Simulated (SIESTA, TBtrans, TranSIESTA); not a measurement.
# Green-function transport: 7 atomic layers of GaAs(001), As-terminated, between Au(100) leads (relaxed at zero bias, lead layers held), part 2 of 2

A study of how the conductance of 7 atomic layers of GaAs(001), As-terminated, between Au(100) leads (relaxed at zero bias, lead layers held) changes with the level of theory. The current runs along the third cell vector; the first and last atoms are layers of the leads.

SIESTA 5.4.2, TranSIESTA 5.4.2 and TBtrans 5.4.2; PBE, numerical atomic orbitals (DZP), PseudoDojo norm-conserving files converted to PSML; other levels are named step by step (the session's first sound run).

So far, transmission at the Fermi level: step 5 (transmission at zero bias) 0.263. Also open channels of the lead: step 5 1.92.

## (7) Transmission at zero bias, case periodic cell

This step: PBE, numerical atomic orbitals (DZP), PseudoDojo norm-conserving files converted to PSML; Hamiltonian of the periodic cell between leads' self-energies (TBtrans 5.4.2).

TBT.fdf

```
TS.Voltage 0 eV
TBT.HS DEV.TSHS
%block TBT.k
  12 0 0 0.0
  0 12 0 0.0
  0 0 1 0.0
%endblock TBT.k
%block TBT.Contour.line
  from -0.62 eV to 0.62 eV
  delta 0.04 eV
  method mid-rule
%endblock TBT.Contour.line
TBT.T.Bulk true
TBT.DOS.Gf true
TBT.T.Eig 0
TBT.Elecs.Eta 0.0001 eV
%include DEV.fdf
```

Started as:

```console
OMP_NUM_THREADS=1 mpirun -n 4 tbtrans TBT.fdf > periodic.tbt0.out
```

Wall time 3.8 min (4 MPI ranks of Arm Neoverse V1, shared host); peak memory 0.22 GiB.

One spin. The transmission by energy, zero at the Fermi level:

| energy (eV) | transmission |
| --- | --- |
| -0.600 | 0.206 |
| -0.560 | 0.195 |
| -0.520 | 0.185 |
| -0.480 | 0.178 |
| -0.440 | 0.177 |
| -0.400 | 0.194 |
| -0.360 | 0.216 |
| -0.320 | 0.209 |
| -0.280 | 0.217 |
| -0.240 | 0.218 |
| -0.200 | 0.221 |
| -0.160 | 0.230 |
| -0.120 | 0.240 |
| -0.080 | 0.249 |
| -0.040 | 0.257 |
| 0.000 | 0.268 |
| 0.040 | 0.307 |
| 0.080 | 0.290 |
| 0.120 | 0.277 |
| 0.160 | 0.271 |
| 0.200 | 0.285 |
| 0.240 | 0.300 |
| 0.280 | 0.285 |
| 0.320 | 0.288 |
| 0.360 | 0.309 |
| 0.400 | 0.312 |
| 0.440 | 0.332 |
| 0.480 | 0.326 |
| 0.520 | 0.324 |
| 0.560 | 0.324 |
| 0.600 | 0.326 |

The conductance is 0.274 G0, 2.0 % over that of the case PBE, DZP. Per area that is a resistance of 0.00819 Ω µm², or 7.02 fΩ m² once the contact resistance of the lead's 1.916 channels (thermal mean) is taken off.

## (8) The junction at zero bias, case basis SZP, periodic cell

This step: PBE, numerical atomic orbitals (SZP), PseudoDojo norm-conserving files converted to PSML; periodic run of the junction (SIESTA 5.4.2).

Changed here: basis SZP, periodic cell. A smaller basis is cheaper as a rule and a larger one more complete; the conductance shows what that is worth. The electrode was run again at this level first.

DEV.fdf

```
SystemLabel DEV
NumberOfAtoms 33
NumberOfSpecies 3
%block ChemicalSpeciesLabel
  1 79 Au
  2 33 As
  3 31 Ga
%endblock ChemicalSpeciesLabel
LatticeConstant 1.0 Ang
%block LatticeVectors
  4.170000 0.000000 0.000000
  0.000000 4.170000 0.000000
  0.000000 0.000000 36.652226
%endblock LatticeVectors
AtomicCoordinatesFormat Ang
%block AtomicCoordinatesAndAtomicSpecies
  0.000000 0.000000 1.042500 1
  2.085000 2.085000 1.042500 1
  2.085000 0.000000 3.127500 1
  0.000000 2.085000 3.127500 1
  0.000000 0.000000 5.212500 1
  2.085000 2.085000 5.212500 1
  2.085000 0.000000 7.297500 1
  0.000000 2.085000 7.297500 1
  -0.000000 -0.000000 9.332277 1
  2.085000 2.085000 9.313864 1
  2.085000 -0.000000 11.237288 1
  -0.000000 2.085000 11.513153 1
  0.000000 0.000000 13.114879 2
  2.085000 0.000000 14.536814 3
  2.085000 2.085000 15.907311 2
  0.000000 2.085000 17.283593 3
  0.000000 0.000000 18.660816 2
  2.085000 0.000000 20.031206 3
  2.085000 2.085000 21.454201 2
  2.085000 0.000000 23.343605 1
  -0.000000 2.085000 23.053852 1
  0.000000 -0.000000 25.270543 1
  2.085000 2.085000 25.255397 1
  2.085000 0.000000 27.304929 1
  0.000000 2.085000 27.308312 1
  0.000000 0.000000 29.354726 1
  2.085000 2.085000 29.354726 1
  2.085000 0.000000 31.439726 1
  0.000000 2.085000 31.439726 1
  0.000000 0.000000 33.524726 1
  2.085000 2.085000 33.524726 1
  2.085000 0.000000 35.609726 1
  0.000000 2.085000 35.609726 1
%endblock AtomicCoordinatesAndAtomicSpecies
XC.Functional GGA
XC.Authors PBE
PAO.BasisSize SZP
PAO.EnergyShift 0.01 Ry
PAO.SplitNorm 0.15
Mesh.Cutoff 300 Ry
ElectronicTemperature 300 K
Spin non-polarized
MaxSCFIterations 200
SCF.MustConverge true
SCF.DM.Tolerance 0.0001
SCF.H.Tolerance 0.001 eV
SCF.Mixer.Method Pulay
SCF.Mixer.Weight 0.05
SCF.Mixer.History 10
WriteMullikenPop 1
%block kgrid.MonkhorstPack
  6 0 0 0.0
  0 6 0 0.0
  0 0 2 0.0
%endblock kgrid.MonkhorstPack
%block TS.Elecs
  Left
  Right
%endblock TS.Elecs
%block TS.Elec.Left
  HS ELEC.TSHS
  DM-init bulk
  chemical-potential Left
  semi-inf-direction -A3
  electrode-position 1
  bulk true
  Eta 0.0001 eV
  Out-of-core true
  tbt.Out-of-core false
%endblock TS.Elec.Left
%block TS.Elec.Right
  HS ELEC.TSHS
  DM-init bulk
  chemical-potential Right
  semi-inf-direction +A3
  electrode-position end -1
  bulk true
  Eta 0.0001 eV
  Out-of-core true
  tbt.Out-of-core false
%endblock TS.Elec.Right
%block TS.ChemPots
  Left
  Right
%endblock TS.ChemPots
%block TS.ChemPot.Left
  mu V/2
  contour.eq
    begin
      C-Left
      T-Left
    end
%endblock TS.ChemPot.Left
%block TS.Contour.C-Left
  part circle
  from -130.0 eV + V/2 to -10 kT + V/2
  points 40
  method g-legendre
%endblock TS.Contour.C-Left
%block TS.Contour.T-Left
  part tail
  from prev to inf
  points 10
  method g-fermi
%endblock TS.Contour.T-Left
%block TS.ChemPot.Right
  mu -V/2
  contour.eq
    begin
      C-Right
      T-Right
    end
%endblock TS.ChemPot.Right
%block TS.Contour.C-Right
  part circle
  from -130.0 eV - V/2 to -10 kT - V/2
  points 40
  method g-legendre
%endblock TS.Contour.C-Right
%block TS.Contour.T-Right
  part tail
  from prev to inf
  points 10
  method g-fermi
%endblock TS.Contour.T-Right
TS.Elecs.Neglect.Principal true
TS.Contours.Eq.Pole 2.5 eV
%block TS.Contours.nEq
  neq
%endblock TS.Contours.nEq
%block TS.Contour.nEq.neq
  part line
  from -|V|/2 - 5 kT to |V|/2 + 5 kT
  delta 0.02 eV
  method mid-rule
%endblock TS.Contour.nEq.neq
Diag.ParallelOverK true
SaveElectrostaticPotential true
DM.UseSaveDM true
SolutionMethod diagon
TS.HS.Save true
```

Started as:

```console
OMP_NUM_THREADS=1 mpirun -n 4 siesta DEV.fdf > szp.scf0.out
```

The job ended after 2.6 min (4 MPI ranks; peak memory 1.2 GiB).

Counted from each run's Fermi level, the end layer's on-site energies lie 0.023 eV from those of the bulk electrode, a small step on average. The largest force on an atom between the electrode layers is 0.60 eV/Å.

## (9) T(E) at 0 V, case basis SZP, periodic cell

This step: PBE, numerical atomic orbitals (SZP), PseudoDojo norm-conserving files converted to PSML; Hamiltonian of the periodic cell between leads' self-energies (TBtrans 5.4.2).

TBT.fdf is that of step 7.

Started as:

```console
OMP_NUM_THREADS=1 mpirun -n 4 tbtrans TBT.fdf > szp.tbt0.out
```

Wall time 79 s (4 MPI ranks); peak memory 0.2 GiB.

One spin. Table of transmission by energy, zero at the Fermi level:

| energy (eV) | transmission |
| --- | --- |
| -0.600 | 0.196 |
| -0.560 | 0.184 |
| -0.520 | 0.173 |
| -0.480 | 0.166 |
| -0.440 | 0.172 |
| -0.400 | 0.189 |
| -0.360 | 0.201 |
| -0.320 | 0.200 |
| -0.280 | 0.201 |
| -0.240 | 0.201 |
| -0.200 | 0.210 |
| -0.160 | 0.220 |
| -0.120 | 0.230 |
| -0.080 | 0.236 |
| -0.040 | 0.243 |
| 0.000 | 0.255 |
| 0.040 | 0.283 |
| 0.080 | 0.255 |
| 0.120 | 0.245 |
| 0.160 | 0.241 |
| 0.200 | 0.270 |
| 0.240 | 0.263 |
| 0.280 | 0.253 |
| 0.320 | 0.257 |
| 0.360 | 0.286 |
| 0.400 | 0.284 |
| 0.440 | 0.309 |
| 0.480 | 0.309 |
| 0.520 | 0.303 |
| 0.560 | 0.305 |
| 0.600 | 0.308 |

The conductance is 0.256 G0, 4.5 % under that of the case PBE, DZP. Per area that is a resistance of 0.00875 Ω µm², or 7.56 fΩ m² once the contact resistance of the lead's 1.885 channels (thermal mean) is taken off.

## (10) The junction at zero bias, case functional LDA, periodic cell

This step: LDA, numerical atomic orbitals (DZP), PseudoDojo norm-conserving files converted to PSML; periodic run of the junction (SIESTA 5.4.2).

Changed here: functional LDA, periodic cell. The functional moves the levels of the channel against the Fermi level. The electrode was run again at this level first.

Edit DEV.fdf of step 8 so:

```diff
@@ -50,5 +50,5 @@
 %endblock AtomicCoordinatesAndAtomicSpecies
-XC.Functional GGA
-XC.Authors PBE
-PAO.BasisSize SZP
+XC.Functional LDA
+XC.Authors PW92
+PAO.BasisSize DZP
 PAO.EnergyShift 0.01 Ry
```

Started as:

```console
OMP_NUM_THREADS=1 mpirun -n 4 siesta DEV.fdf > lda.scf0.out
```

Elapsed: 5.8 min, on 4 MPI ranks; peak memory 1.4 GiB.

Counted from each run's Fermi level, the end layer's on-site energies lie 0.022 eV from those of the bulk electrode, a small step on average. The largest force on an atom between the electrode layers is 0.42 eV/Å.

## (11) Transmission at zero bias, case functional LDA, periodic cell

This step: LDA, numerical atomic orbitals (DZP), PseudoDojo norm-conserving files converted to PSML; Hamiltonian of the periodic cell between leads' self-energies (TBtrans 5.4.2).

TBT.fdf is that of step 9.

Started as:

```console
OMP_NUM_THREADS=1 mpirun -n 4 tbtrans TBT.fdf > lda.tbt0.out
```

It took 3.8 min on 4 MPI ranks; peak memory 0.22 GiB.

One spin. The transmission by energy, zero at the Fermi level:

| energy (eV) | transmission |
| --- | --- |
| -0.600 | 0.225 |
| -0.560 | 0.214 |
| -0.480 | 0.204 |
| -0.440 | 0.209 |
| -0.360 | 0.236 |
| -0.320 | 0.231 |
| -0.240 | 0.248 |
| -0.200 | 0.249 |
| -0.160 | 0.257 |
| -0.080 | 0.281 |
| -0.040 | 0.289 |
| 0.000 | 0.296 |
| 0.040 | 0.316 |
| 0.080 | 0.336 |
| 0.160 | 0.314 |
| 0.200 | 0.310 |
| 0.240 | 0.352 |
| 0.320 | 0.318 |
| 0.360 | 0.332 |
| 0.440 | 0.334 |
| 0.480 | 0.345 |
| 0.560 | 0.347 |
| 0.600 | 0.350 |

The conductance is 0.301 G0, 12 % over that of the case PBE, DZP. Per area that is a resistance of 0.00747 Ω µm², or 6.29 fΩ m² once the contact resistance of the lead's 1.908 channels (thermal mean) is taken off.

## (12) Self-consistent junction, 0 V

This step: PBE, numerical atomic orbitals (DZP), PseudoDojo norm-conserving files converted to PSML; periodic run of the junction (SIESTA 5.4.2).

 The transverse mesh named in this case acts in the transmission step alone.

Edit DEV.fdf of step 10 so:

```diff
@@ -50,4 +50,4 @@
 %endblock AtomicCoordinatesAndAtomicSpecies
-XC.Functional LDA
-XC.Authors PW92
+XC.Functional GGA
+XC.Authors PBE
 PAO.BasisSize DZP
```

Started as:

```console
OMP_NUM_THREADS=1 mpirun -n 4 siesta DEV.fdf > dense.scf0.out
```

The job ended after 6.1 min (4 MPI ranks; peak memory 1.4 GiB).

Counted from each run's Fermi level, the end layer's on-site energies lie 0.021 eV from those of the bulk electrode, a small step on average.

## (13) T(E) at 0 V

This step: PBE, numerical atomic orbitals (DZP), PseudoDojo norm-conserving files converted to PSML; Hamiltonian of the periodic cell between leads' self-energies (TBtrans 5.4.2).

Edit TBT.fdf of step 11 so:

```diff
@@ -3,4 +3,4 @@
 %block TBT.k
-  12 0 0 0.0
-  0 12 0 0.0
+  24 0 0 0.0
+  0 24 0 0.0
   0 0 1 0.0
```

Started as:

```console
OMP_NUM_THREADS=1 mpirun -n 4 tbtrans TBT.fdf > dense.tbt0.out
```

It took 15 min on 4 MPI ranks; peak memory 0.23 GiB.

One spin. The transmission by energy, zero at the Fermi level:

| energy (eV) | transmission |
| --- | --- |
| -0.600 | 0.214 |
| -0.560 | 0.214 |
| -0.480 | 0.218 |
| -0.440 | 0.217 |
| -0.360 | 0.210 |
| -0.320 | 0.208 |
| -0.240 | 0.219 |
| -0.200 | 0.224 |
| -0.160 | 0.232 |
| -0.080 | 0.232 |
| -0.040 | 0.237 |
| 0.000 | 0.250 |
| 0.040 | 0.271 |
| 0.080 | 0.278 |
| 0.160 | 0.303 |
| 0.200 | 0.306 |
| 0.240 | 0.300 |
| 0.320 | 0.301 |
| 0.360 | 0.313 |
| 0.440 | 0.335 |
| 0.480 | 0.329 |
| 0.560 | 0.322 |
| 0.600 | 0.323 |

The conductance is 0.253 G0, 5.8 % under that of the case PBE, DZP. Per area that is a resistance of 0.00887 Ω µm², or 7.69 fΩ m² once the contact resistance of the lead's 1.891 channels (thermal mean) is taken off.

## (14) Levels compared

This step: transmission of one junction over levels of basis, functional and code, with cost (SIESTA post-processed).

The levels are set side by side. They share one geometry, unless a row names other leads, so they differ by the settings that each row names.

Times from shared hosts. Ladder, by row:

| level | program | T at E_F, sum over listed spins | conductance (G0) | r.m.s. of T(E) from the first row | core-minutes, all zero-bias steps |
| --- | --- | --- | --- | --- | --- |
| PBE, DZP | TBtrans | 0.263 | 0.2684 | 0 | 49.5 |
| periodic cell | TBtrans | 0.2677 | 0.2739 | 0.004184 | 41.77 |
| basis SZP, periodic cell | TBtrans | 0.2554 | 0.2564 | 0.01939 | 16.25 |
| functional LDA, periodic cell | TBtrans | 0.2961 | 0.3006 | 0.03131 | 39.34 |
| periodic cell, transverse k mesh 24×24 | TBtrans | 0.2497 | 0.2529 | 0.0171 | 85.79 |

1e-10 stands for smaller values and for energies where a level's lead has no channel. Transmission against energy, zero at the Fermi level:

| energy (eV) | PBE, DZP | periodic cell | basis SZP, periodic cell | functional LDA, periodic cell | periodic cell, transverse k mesh … |
| --- | --- | --- | --- | --- | --- |
| -0.600 | 0.209 | 0.206 | 0.196 | 0.225 | 0.214 |
| -0.560 | 0.198 | 0.195 | 0.184 | 0.214 | 0.214 |
| -0.520 | 0.187 | 0.185 | 0.173 | 0.204 | 0.214 |
| -0.440 | 0.177 | 0.177 | 0.172 | 0.209 | 0.217 |
| -0.400 | 0.191 | 0.194 | 0.189 | 0.221 | 0.212 |
| -0.360 | 0.217 | 0.216 | 0.201 | 0.236 | 0.210 |
| -0.320 | 0.209 | 0.209 | 0.200 | 0.231 | 0.208 |
| -0.280 | 0.217 | 0.217 | 0.201 | 0.242 | 0.214 |
| -0.200 | 0.219 | 0.221 | 0.210 | 0.249 | 0.224 |
| -0.160 | 0.226 | 0.230 | 0.220 | 0.257 | 0.232 |
| -0.120 | 0.234 | 0.240 | 0.230 | 0.272 | 0.238 |
| -0.080 | 0.243 | 0.249 | 0.236 | 0.281 | 0.232 |
| -0.040 | 0.252 | 0.257 | 0.243 | 0.289 | 0.237 |
| 0.000 | 0.263 | 0.268 | 0.255 | 0.296 | 0.250 |
| 0.040 | 0.301 | 0.307 | 0.283 | 0.316 | 0.271 |
| 0.080 | 0.284 | 0.290 | 0.255 | 0.336 | 0.278 |
| 0.120 | 0.270 | 0.277 | 0.245 | 0.321 | 0.289 |
| 0.160 | 0.265 | 0.271 | 0.241 | 0.314 | 0.303 |
| 0.200 | 0.292 | 0.285 | 0.270 | 0.310 | 0.306 |
| 0.280 | 0.282 | 0.285 | 0.253 | 0.331 | 0.307 |
| 0.320 | 0.293 | 0.288 | 0.257 | 0.318 | 0.301 |
| 0.360 | 0.307 | 0.309 | 0.286 | 0.332 | 0.313 |
| 0.400 | 0.316 | 0.312 | 0.284 | 0.331 | 0.323 |
| 0.440 | 0.337 | 0.332 | 0.309 | 0.334 | 0.335 |
| 0.520 | 0.325 | 0.324 | 0.303 | 0.345 | 0.328 |
| 0.560 | 0.326 | 0.324 | 0.305 | 0.347 | 0.322 |
| 0.600 | 0.328 | 0.326 | 0.308 | 0.350 | 0.323 |

## (15) Summary of results

| Property | Result |
| --- | --- |
| conductance, PBE, DZP | 0.268 G₀ |
| conductance, periodic cell | 0.274 G₀ |
| conductance, basis SZP, periodic cell | 0.256 G₀ |
| conductance, functional LDA, periodic cell | 0.301 G₀ |
| conductance, periodic cell, transverse k mesh 24×24 | 0.253 G₀ |
| largest force component left on a free atom in the relaxation shown, at its settings | 0.0559 eV/Å |

What this shows: The conductance is 0.268 G0 by PBE, DZP and spans 0.253 (periodic cell, transverse k mesh 24×24) to 0.301 G0 (functional LDA, periodic cell) over the 5 levels of the ladder counted here; side tests aren't counted. So the choice matters moderately. In the case PBE, DZP the junction passes 14 % of what the lead's channels allow. Among rungs that give a conductance the cost spans 16 to 86 core-minutes on shared hosts, where costs within about 30 % count as alike and the number of cycles enters too; among the ladder's rungs the cheapest within 10 % of the conductance by PBE, DZP is basis SZP, periodic cell, a match at the Fermi level that need not hold over the whole curve. In the case PBE, DZP T(E) doesn't run one way near the Fermi level; it lies from 0.24 to 0.30 within 0.08 eV. T(E) is not on one transverse mesh throughout (12×12 and 24×24), so differences between cases hold the meshes' errors too. TranSIESTA warns that the electrodes have fewer than the 20 k-points along the current that it recommends. The first level has open boundaries; rungs on a periodic cell are best compared with each other, since against an open run the change of boundary enters too. The barrier is strained to the lead's lattice, with one termination and registry; semilocal functionals give it too small a gap. Spin-orbit coupling is left out. Of the session's 17 records, 4 are not shown: repeated electrode runs and relaxations, cycles of the same form as earlier ones, some side tests of settings, or summaries that rest on unsound runs.

[Logs are printed without paths, hosts, clocks, repeated set-up lines and the standing remarks that a program may print on its own settings, such as how far it seeks lower states.]

[Hosts, paths, dates, database ids (printed as entryN), source tags and the programs' standing remarks are cut or masked in the printed files.]
